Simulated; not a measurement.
Computed results, one entry a study.

```json
{"subject": "Lattice dynamics of ZnH2 (model cell, started as CdI2 type)", "lattice_ang": [[2.7371, -0.0, -0.0], [-1.3685, 2.3704, -0.0], [-0.0, -0.0, 4.3124]], "atoms": [["Zn", 0.0, 0.0, 0.0], ["H", 0.3333, 0.6667, 0.2282], ["H", 0.6667, 0.3333, 0.7718]], "method": "DFT PBEsol, scalar-relativistic, plane waves, PAW", "program": "unnamed code", "settings_of_one_run": "cutoff 420 eV, 12×12×6 k-mesh, 3×3×2 q-mesh, fixed occupations", "cost": "5 runs, 11 min in all on 4 threads of Arm Neoverse N1, shared host (the runs of this entry)", "notes": "The structure was built from a prototype and need not be the compound’s stable phase. The program’s warnings: phonon interpolation lacks quadrupole term, rigid motions above zero and vibrations at or below zero. The program warns that the interpolation holds no quadrupole term, so branches close to Γ can be off in this crystal. The starting cell was built on a prototype and not taken from a measurement, so the phase need not exist. The q mesh stands for a supercell only 8.2 Å across, so branches between the solved wavevectors are rough. These are harmonic frequencies at zero temperature: anharmonic shifts, linewidths and thermal expansion are left out.", "results": {"space_group_after_relaxation_within_0p01_a": "P-3m1", "volume_per_atom": "9.33 Å³", "gap_on_the_k_mesh": "1.80 eV", "highest_optical_mode_at_the_zone_centre_no_lo_to_term": "1139 cm⁻¹", "top_of_the_zone_centre_spectrum_with_the_field": "1139 cm⁻¹", "lowest_optical_zone_centre_mode": "417 cm⁻¹", "mean_high_frequency_dielectric_constant": "7.33", "mean_static_dielectric_constant": "28.7", "largest_born_charge_third_of_the_trace": "1.89 e", "lowest_mode_on_the_q_mesh_acoustic_modes_at_gamma_apart": "-28.1 cm⁻¹", "highest_frequency_on_the_path_or_at_a_solved_wavevector": "1139 cm⁻¹", "imaginary_modes_on_the_3x3x2_q_mesh": "yes"}}
```

[Logs are printed without paths, hosts, clocks, repeated set-up lines and the standing remarks that a program may print on its own settings, such as how far it seeks lower states.]

[Hosts, paths, dates, database ids (printed as entryN), source tags and the programs' standing remarks are cut or masked in the printed files.]
